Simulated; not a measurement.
# The 1T-SiSe2 bilayer (AA) between two gates

Aim: charge, voltage and capacitance of the 1T-SiSe2 bilayer (AA) in a field-effect set-up.

Program: an electronic-structure code. Level of theory: plane-wave DFT, LDA, built-in PAW. Results are calculated unless marked as measured.

Most raw output is cut from this account.

## (1) Set-up

The cell holds 6 atoms: 4 Se and 2 Si. Its edges and angles: a = 3.510 Å, b = 3.510 Å, c = 44.416 Å, α = 90.0°, β = 90.0°, γ = 120.0°. Regions: layer 1: 1T-SiSe2, 3 atoms (2 Se and 1 Si); layer 2: 1T-SiSe2, 3 atoms (2 Se and 1 Si). Vacuum lies along c.

## (2) Relaxing the slab

The starting cell is a guess, so the in-plane lattice and the atoms are relaxed first, with the slab cut off from its images along the normal.

File input.yaml:

```yaml
crystal:
  lattice:
    - [3.51, 0.0, 0.0]
    - [-1.755, 3.0397491673, 0.0]
    - [0.0, 0.0, 44.4160995583]
  atoms:
    - { symbol: Se, position: [0.6666666667, 0.3333333333, 0.4243956626] }
    - { symbol: Si, position: [0.0, 0.0, 0.4447492033] }
    - { symbol: Se, position: [0.3333333333, 0.6666666667, 0.4651027439] }
    - { symbol: Se, position: [0.6666666667, 0.3333333333, 0.5348972561] }
    - { symbol: Si, position: [0.0, 0.0, 0.5552507967] }
    - { symbol: Se, position: [0.3333333333, 0.6666666667, 0.5756043374] }
  periodic: [true, true, false]
kpoints:
  mp_grid: { grid: [12, 12, 1] }
hamiltonian:
  xc: lda
scf:
  occupations: { method: fermi_dirac, width: 0.05 }
  convergence: { dr2_threshold: 1.0e-09 }
relax:
  f_tol: 0.004
  max_steps: 90
  cell: {}
output:
  write_potential: true
  write_density: true
  volumetric_format: npy
```

The run is started by

```bash
$ dft run input.yaml --threads 4 --pin off --max-ram 12288MiB --backend cpu --events-out ev --progress --plain --runs-dir out
```

Elapsed: 75 s, on 4 threads of Arm Neoverse V1, shared host; peak memory 1 GiB.

Relaxation path:

| step | energy less that of the first step (eV) | largest force component (eV/Å) | volume (Å³) |
| --- | --- | --- | --- |
| 1 | 0.0000 | 6.2580 | 473.90 |
| 2 | -4.0895 | 3.6155 | 485.09 |
| 3 | -5.8982 | 1.5395 | 479.83 |
| 4 | -6.2887 | 0.2730 | 471.82 |
| 5 | -6.4565 | 0.1272 | 468.82 |
| 6 | -6.5265 | 0.1960 | 458.33 |
| 7 | -6.5392 | 0.0220 | 456.02 |
| 8 | -6.5402 | 0.0034 | 455.81 |
| 9 | -6.5403 | 0.0017 | 455.80 |
| 10* | -6.5394 | 0.0017 | 455.80 |

Relaxation steps marked * repeat the geometry before them on a plane-wave basis chosen anew for their cell, so energy and pressure can jump there.

Forces are held to the 12 operations that the run works with; a distortion that breaks them can't arise in this run.

| cell as run | before | after | change |
| --- | --- | --- | --- |
| a (Å) | 3.510 | 3.442 | -1.9 % |
| b (Å) | 3.510 | 3.442 | -1.9 % |

The atoms that moved most (Å, along periodic axes as changes of fractional coordinates times the final cell, across vacuum about the mean position):

| atom | dx | dy | dz | length |
| --- | --- | --- | --- | --- |
| Se6 | 0.000 | 0.000 | 1.054 | 1.054 |
| Se1 | 0.000 | 0.000 | -1.054 | 1.054 |
| Si2 | 0.000 | 0.000 | -0.535 | 0.535 |
| Si5 | 0.000 | 0.000 | 0.535 | 0.535 |
| Se3 | 0.000 | 0.000 | -0.014 | 0.014 |
| Se4 | 0.000 | 0.000 | 0.014 | 0.014 |

Final coordinates:

```xyz
6
Lattice="3.4423 0.0000 0.0000 -1.7212 2.9811 0.0000 0.0000 0.0000 44.4161" Properties=species:S:1:pos:R:3
Se    1.7212    0.9937   17.7962
Si    0.0000    0.0000   19.2191
Se    0.0000    1.9874   20.6442
Se    1.7212    0.9937   23.7719
Si    0.0000    0.0000   25.1970
Se    0.0000    1.9874   26.6199
```

This step gave:

```
energy at zero smearing : -22752.4557 eV
```

The lattice constant a goes from 3.510 to 3.442 Å.

## (3) Gated layer, added electrons 0, start network

The slab is cut off from its images along the normal. A charged sheet stands for each gate, the layer takes the opposite charge, and a barrier ahead of the sheet keeps electrons from leaking to it. The uncharged case sets the zero; a dense mesh is needed because few carriers fill a small part of the zone.

The cell differs from the one that the last finished run ended in (c 44.416 → 45.524 Å).

File input.yaml:

```yaml
crystal:
  lattice:
    - [3.4423157592, 0.0, 0.0]
    - [-1.7211578796, 2.9811328953, 0.0]
    - [0.0, 0.0, 45.5237669331]
  atoms:
    - { symbol: Se, position: [0.6666666667, 0.3333333333, 0.4030861512] }
    - { symbol: Si, position: [0.0, 0.0, 0.4343430654] }
    - { symbol: Se, position: [0.3333333333, 0.6666666667, 0.4656473765] }
    - { symbol: Se, position: [0.6666666667, 0.3333333333, 0.5343526235] }
    - { symbol: Si, position: [0.0, 0.0, 0.5656569346] }
    - { symbol: Se, position: [0.3333333333, 0.6666666667, 0.5969138488] }
  periodic: [true, true, false]
  symmetry: { detect: true }
kpoints:
  mp_grid: { grid: [36, 36, 1] }
  band_path:
    path: [[0, 0, 0], [0.5, 0, 0], [0.33333333, 0.33333333, 0], [0, 0, 0]]
    npoints: 16
hamiltonian:
  xc: lda
scf:
  occupations: { method: fermi_dirac, width: 0.05 }
  convergence: { dr2_threshold: 1.0e-10 }
output:
  forces: true
  eigenvalues: true
  dos: { projected: true, e_range: [-3, 3], de: 0.01 }
  write_potential: true
  write_density: true
  volumetric_format: npy
  elf: true
external_charges:
  - { charge: 0, barrier: 10, axis: 3, height: 30.674, sigma: 0.25 }
  - { charge: 0, barrier: 10, axis: 3, height: 14.85, sigma: 0.25 }
```

It took 2.1 min on 4 threads; peak memory 1.9 GiB; 8.3 min of CPU time.

This step gave:

```
energy at zero smearing                                                             : -22752.4516 eV
gap along the path                                                                  : 0.3087 eV
smallest direct gap along the path                                                  : 0.9647 eV
gap, the smaller of path and mesh                                                   : 0.3050 eV
potential beyond the upper barrier and gate, less the barrier, from the Fermi level : 5.525 eV
```

Running mean over a fixed 2.7 Å (it still follows the layers) of the planar mean; beyond a gate it holds the 10 eV model barrier. Table of electron's electrostatic potential energy less the Fermi level by z:

z (Å), electron's electrostatic potential energy less the Fermi level (eV) and a bar from the least value:
```
        4       15.5 ##############################
        6       15.5 ##############################
        8       15.5 ##############################
       10       15.5 ##############################
       12       15.5 ##############################
       14       13.7 ###########################
       16        6.1 #################
       18       -1.6 #######
       20       -6.8 
       22        0.1 #########
       24       -1.7 #######
       26       -6.8 
       28        0.5 ##########
       30        8.0 ####################
       32       15.1 #############################
       34       15.5 ##############################
       36       15.5 ##############################
       38       15.5 ##############################
       40       15.5 ##############################
```

The density of states has structure finer than the step of the table below, so its rows give means over 0.2 eV, whole bins alone (the curve runs from -3 to 2.11 eV). Peaks (eV: height): -2.41: 3.93, -2.11: 5.50, -1.72: 10.2, -1.44: 6.60, -1.12: 9.92, -1.00: 9.82, -0.65: 5.69.

Density of states against energy, zero at the Fermi level of the run, which the smearing sets inside the gap; means over each step:

| energy (eV) | density of states (states/eV a cell) |
| --- | --- |
| -2.8 | 2.01 |
| -2.6 | 2.18 |
| -2.4 | 2.76 |
| -2.2 | 3.36 |
| -2.0 | 3.41 |
| -1.8 | 6.18 |
| -1.6 | 3.87 |
| -1.4 | 4.67 |
| -1.2 | 7.09 |
| -1.0 | 6.87 |
| -0.8 | 3.71 |
| -0.6 | 3.36 |
| -0.4 | 2.33 |
| -0.2 | 0.643 |
| 0.0 | 0 |
| 0.2 | 0.338 |
| 0.4 | 0.851 |
| 0.6 | 0.911 |
| 0.8 | 0.977 |
| 1.0 | 1.06 |
| 1.2 | 1.19 |
| 1.4 | 1.81 |
| 1.6 | 2.33 |
| 1.8 | 1.78 |
| 2.0 | 2.18 |

Projected DOS per atom over height of the atomic layer and energy from the Fermi level. Layers: Se Si Se Se Si Se from below.

Ten even steps from '0' (0.00 states/eV) to '9' (1.79 states/eV), each cell a mean:
```
121121
111111
121121
111111
010010
010010
010010
000000
000000
000000
202202
303303
405504
909909
707707
505505
816618
413314
413314
313313
212212
212212
```
Columns: height of the atomic layer (Å) from 18.4 to 27.2 (not evenly spaced); rows upwards: energy from the Fermi level (eV) from -2.98 to 2.12.

The electronic bands at the labelled points (eV, zero at the Fermi level of the run, which the smearing sets inside the gap):

| point | band 33 | band 34 | band 35 | band 36 | band 37 | band 38 | band 39 | band 40 |
| --- | --- | --- | --- | --- | --- | --- | --- | --- |
| Γ | -0.59 | -0.59 | -0.54 | -0.54 | 2.04 | 2.57 | 3.34 | 3.38 |
| halfway | -1.88 | -1.01 | -0.50 | -0.37 | 1.54 | 1.79 | 4.17 | 4.50 |
| M | -1.78 | -1.50 | -1.00 | -0.84 | 0.13 | 0.28 | 3.76 | 3.94 |
| halfway | -1.97 | -1.74 | -1.51 | -1.23 | 1.46 | 1.51 | 4.51 | 4.69 |
| K | -1.93 | -1.93 | -1.33 | -1.33 | 1.37 | 2.06 | 4.77 | 4.77 |
| halfway | -1.89 | -1.76 | -1.21 | -0.68 | 2.48 | 2.55 | 4.27 | 4.31 |
| Γ | -0.59 | -0.59 | -0.54 | -0.54 | 2.04 | 2.57 | 3.34 | 3.38 |

ELF in the ca plane at fractional y = 0.000, with atoms of Si within 0.2 Å of it. It is the smooth field of the valence electrons, not physical close to the nuclei.

Ten even steps from '0' (0.00) to '9' (0.73), each cell a mean:
```
00000000000000000001256434652100000014653356
00000000000000000123579757975321001346886688
00000000000000013577888767888762014788886688
00000000000000025899987434789984127999863368
00000000000000136899987424789995127999852258
00000000000000024789998646899973016899875578
00000000000000001345689878986541003567897798
00000000000000000011368536863110000124774477
00000000000000000000245343542000000013534445
```
Columns run along c (16.0 Å, from fractional 0.24 to 0.59 of the cell), rows up along a (3.4 Å). Atoms in or near the plane, at fractional coordinates: Si at (0.43, 0.00), Si at (0.57, 0.00).

Valence density in the ca plane at fractional y = 0.000, with atoms of Si within 0.2 Å of it. It is the smooth field of the valence electrons, not physical close to the nuclei.

Values in e/Å³, 5 rows by 16 columns, each cell a mean:
```
0.00 0.00 0.00 0.00 0.00 0.00 0.04 0.18 0.30 0.32 0.14 0.03 0.04 0.18 0.30 0.32
0.00 0.00 0.00 0.00 0.00 0.01 0.10 0.33 0.30 0.32 0.30 0.08 0.11 0.33 0.30 0.32
0.00 0.00 0.00 0.00 0.00 0.01 0.15 0.44 0.24 0.29 0.41 0.11 0.16 0.44 0.24 0.29
0.00 0.00 0.00 0.00 0.00 0.01 0.08 0.28 0.33 0.34 0.24 0.06 0.09 0.28 0.33 0.34
0.00 0.00 0.00 0.00 0.00 0.00 0.03 0.16 0.25 0.28 0.12 0.03 0.03 0.17 0.25 0.28
```
Columns run along c (16.0 Å, from fractional 0.24 to 0.59 of the cell), rows up along a (3.4 Å). Atoms in or near the plane, at fractional coordinates: Si at (0.43, 0.00), Si at (0.57, 0.00).

Electrostatic potential energy in the ca plane at fractional y = 0.000, with atoms of Si within 0.2 Å of it. With pseudopotentials it is smooth inside the atoms' cores, unlike the true potential.

Ten even steps from '0' (-53 eV) to '9' (10 eV), each cell a mean:
```
99999999999888888888773000367888888877510016
99999999999888888887776323677788888877642256
99999999999888888877777666777778888777776677
99999999999888888877667777766778887766777777
99999999999888888876667777766678887766777777
99999999999888888877777777777778888777777777
99999999999888888887776555677788888777765567
99999999999888888888775101577888888877620036
99999999999888888888763000367888888877500015
```
Columns run along c (16.0 Å, from fractional 0.24 to 0.59 of the cell; values clipped at the 3rd and 97th percentile), rows up along a (3.4 Å). Atoms in or near the plane, at fractional coordinates: Si at (0.43, 0.00), Si at (0.57, 0.00).

The gap, the smaller of path and mesh, is 0.305 eV.

## (4) Gated layer, added electrons 1×10¹³ per cm², start atoms

input.yaml, the sections that differ from step 3:

```yaml
total_charge: -0.010262
kpoints:
  mp_grid: { grid: [36, 36, 1] }
output:
  forces: true
  eigenvalues: true
  write_potential: true
  write_density: true
  volumetric_format: npy
external_charges:
  - { charge: 0, barrier: 10, axis: 3, height: 30.674, sigma: 0.25 }
  - { charge: 0.005131, axis: 3, height: 32.174, sigma: 0.5 }
  - { charge: 0, barrier: 10, axis: 3, height: 14.85, sigma: 0.25 }
  - { charge: 0.005131, axis: 3, height: 13.35, sigma: 0.5 }
# crystal, hamiltonian, scf: as in step 3
```

Run time: 2 min. Hardware: 4 threads; peak memory 1.9 GiB; 8 min of CPU time.

Numbers from this step:

```
energy at zero smearing                                                             : -22752.5056 eV
potential beyond the upper barrier and gate, less the barrier, from the Fermi level : 5.070 eV
```

Against the uncharged case this takes +0.45 V.

## (5) Gated layer, added electrons -1×10¹³ per cm², start atoms

Edit input.yaml of step 4 so:

```diff
@@ -14,3 +14,3 @@
   symmetry: { detect: true }
-total_charge: -0.010262
+total_charge: 0.010262
 kpoints:
@@ -30,4 +30,4 @@
   - { charge: 0, barrier: 10, axis: 3, height: 30.674, sigma: 0.25 }
-  - { charge: 0.005131, axis: 3, height: 32.174, sigma: 0.5 }
+  - { charge: -0.005131, axis: 3, height: 32.174, sigma: 0.5 }
   - { charge: 0, barrier: 10, axis: 3, height: 14.85, sigma: 0.25 }
-  - { charge: 0.005131, axis: 3, height: 13.35, sigma: 0.5 }
+  - { charge: -0.005131, axis: 3, height: 13.35, sigma: 0.5 }
```

Wall time 2.1 min (4 threads); peak memory 1.9 GiB.

Against the uncharged case this takes -0.45 V.

## (6) Gated layer, added electrons 3×10¹³ per cm², start atoms

Edit input.yaml of step 5 so:

```diff
@@ -14,3 +14,3 @@
   symmetry: { detect: true }
-total_charge: 0.010262
+total_charge: -0.030786
 kpoints:
@@ -30,4 +30,4 @@
   - { charge: 0, barrier: 10, axis: 3, height: 30.674, sigma: 0.25 }
-  - { charge: -0.005131, axis: 3, height: 32.174, sigma: 0.5 }
+  - { charge: 0.015393, axis: 3, height: 32.174, sigma: 0.5 }
   - { charge: 0, barrier: 10, axis: 3, height: 14.85, sigma: 0.25 }
-  - { charge: -0.005131, axis: 3, height: 13.35, sigma: 0.5 }
+  - { charge: 0.015393, axis: 3, height: 13.35, sigma: 0.5 }
```

Elapsed: 2 min, on 4 threads; peak memory 1.9 GiB.

Against the uncharged case this takes +1.23 V.

## (7) Gated layer, added electrons -3×10¹³ per cm², start atoms

Edit input.yaml of step 6 so:

```diff
@@ -14,3 +14,3 @@
   symmetry: { detect: true }
-total_charge: -0.030786
+total_charge: 0.030786
 kpoints:
@@ -30,4 +30,4 @@
   - { charge: 0, barrier: 10, axis: 3, height: 30.674, sigma: 0.25 }
-  - { charge: 0.015393, axis: 3, height: 32.174, sigma: 0.5 }
+  - { charge: -0.015393, axis: 3, height: 32.174, sigma: 0.5 }
   - { charge: 0, barrier: 10, axis: 3, height: 14.85, sigma: 0.25 }
-  - { charge: 0.015393, axis: 3, height: 13.35, sigma: 0.5 }
+  - { charge: -0.015393, axis: 3, height: 13.35, sigma: 0.5 }
```

It took 2.1 min on 4 threads; peak memory 1.9 GiB.

Against the uncharged case this takes -1.22 V.

## (8) Gated layer, added electrons 10×10¹³ per cm²

input.yaml, the sections that differ from step 7:

```yaml
total_charge: -0.10262
kpoints:
  mp_grid: { grid: [36, 36, 1] }
  band_path:
    path: [[0, 0, 0], [0.5, 0, 0], [0.33333333, 0.33333333, 0], [0, 0, 0]]
    npoints: 16
output:
  forces: true
  eigenvalues: true
  dos: { projected: true, e_range: [-3, 3], de: 0.01 }
  write_potential: true
  write_density: true
  volumetric_format: npy
  elf: true
external_charges:
  - { charge: 0, barrier: 10, axis: 3, height: 30.674, sigma: 0.25 }
  - { charge: 0.05131, axis: 3, height: 32.174, sigma: 0.5 }
  - { charge: 0, barrier: 10, axis: 3, height: 14.85, sigma: 0.25 }
  - { charge: 0.05131, axis: 3, height: 13.35, sigma: 0.5 }
# crystal, hamiltonian, scf: as in step 7
```

Elapsed: 2.1 min, on 4 threads; peak memory 1.9 GiB.

Running mean over a fixed 2.7 Å (it still follows the layers) of the planar mean; beyond a gate it holds the 10 eV model barrier. Electron's electrostatic potential energy less the Fermi level against z:

| z (Å) | electron's electrostatic potential energy less the Fermi level (eV) |
| --- | --- |
| 4 | 11.8 |
| 6 | 11.8 |
| 8 | 11.8 |
| 10 | 11.8 |
| 12 | 11.8 |
| 14 | 10.6 |
| 16 | 4.63 |
| 18 | -1.99 |
| 20 | -7.05 |
| 22 | -0.161 |
| 24 | -1.98 |
| 26 | -7.06 |
| 28 | -0.0488 |
| 30 | 6.13 |
| 32 | 11.8 |
| 34 | 11.8 |
| 36 | 11.8 |
| 38 | 11.8 |
| 40 | 11.8 |

Against the uncharged case this takes +3.77 V.

## (9) Gated layer, added electrons -10×10¹³ per cm²

Edit input.yaml of step 8 so:

```diff
@@ -14,3 +14,3 @@
   symmetry: { detect: true }
-total_charge: -0.10262
+total_charge: 0.10262
 kpoints:
@@ -35,4 +35,4 @@
   - { charge: 0, barrier: 10, axis: 3, height: 30.674, sigma: 0.25 }
-  - { charge: 0.05131, axis: 3, height: 32.174, sigma: 0.5 }
+  - { charge: -0.05131, axis: 3, height: 32.174, sigma: 0.5 }
   - { charge: 0, barrier: 10, axis: 3, height: 14.85, sigma: 0.25 }
-  - { charge: 0.05131, axis: 3, height: 13.35, sigma: 0.5 }
+  - { charge: -0.05131, axis: 3, height: 13.35, sigma: 0.5 }
```

Run time: 2.3 min. Hardware: 4 threads; peak memory 1.9 GiB.

The density of states has structure finer than the step of the table below, so its rows give means over 0.2 eV, whole bins alone (the curve runs from -3 to 1.99 eV). Peaks (eV: height): -2.83: 6.53, -1.47: 9.10, -1.42: 10.9, -1.15: 6.74, -0.83: 10.9, -0.71: 11.7, -0.37: 6.39.

The density of states by energy, zero at the Fermi level; means over each step:

| energy (eV) | density of states (states/eV a cell) |
| --- | --- |
| -2.8 | 3.92 |
| -2.6 | 2.11 |
| -2.4 | 1.94 |
| -2.2 | 2.65 |
| -2.0 | 2.81 |
| -1.8 | 3.55 |
| -1.6 | 3.78 |
| -1.4 | 6.51 |
| -1.2 | 4.63 |
| -1.0 | 4.33 |
| -0.8 | 9.52 |
| -0.6 | 4.12 |
| -0.4 | 3.78 |
| -0.2 | 2.47 |
| 0.0 | 1.12 |
| 0.2 | 0 |
| 0.4 | 0.175 |
| 0.6 | 0.723 |
| 0.8 | 0.892 |
| 1.0 | 0.952 |
| 1.2 | 1.03 |
| 1.4 | 1.14 |
| 1.6 | 1.44 |
| 1.8 | 2.42 |

Against the uncharged case this takes -3.82 V.

## (10) The series together

This step: plane-wave DFT, LDA, built-in PAW; charging by gates.

The potential behind each gate is read from every run and counted from the uncharged case.

Voltage on the gate against the layer's Fermi level, from the uncharged case, mean of the two gates. The gate voltage by added electrons:

| added electrons (10¹³ per cm²) | gate voltage (V) |
| --- | --- |
| -10.00 | -3.82 |
| -3.00 | -1.22 |
| -1.00 | -0.452 |
| 0.00 | 0 |
| 1.00 | 0.455 |
| 3.00 | 1.23 |
| 10.00 | 3.77 |

Charge step over voltage step between neighbouring densities. The total capacitance by added electrons:

| added electrons (10¹³ per cm²) | total capacitance (µF/cm²) |
| --- | --- |
| -6.50 | 4.32 |
| -2.00 | 4.15 |
| -0.50 | 3.54 |
| 0.50 | 3.52 |
| 2.00 | 4.14 |
| 6.50 | 4.41 |

By hand: 10¹³ electrons per cm² are 0.001 e/Å², which by Gauss's law end a field of 0.181 V/Å. At 10×10¹³ holes per cm², shared by two gates, the field towards a gate is 0.905 V/Å, which over the 5 Å from the outer atoms would drop 4.52 V; the run needs 3.82 V.

[end of part 1 of 2]

[Logs are printed without paths, hosts, clocks, repeated set-up lines and the standing remarks that a program may print on its own settings, such as how far it seeks lower states.]

[Hosts, paths, dates, database ids (printed as entryN), source tags and the programs' standing remarks are cut or masked in the printed files.]

[Maps of the electrostatic potential energy from the program leave out the sawtooth potential of an applied field or a dipole correction, so their vacuum need not be flat; planar profiles and work functions include it.]

[The density of states shown here was stored with 400 of the rows of the run's finer table, so its peaks can read low, often by over a quarter, or be missed, and its means over a window can be off by a tenth or more.]
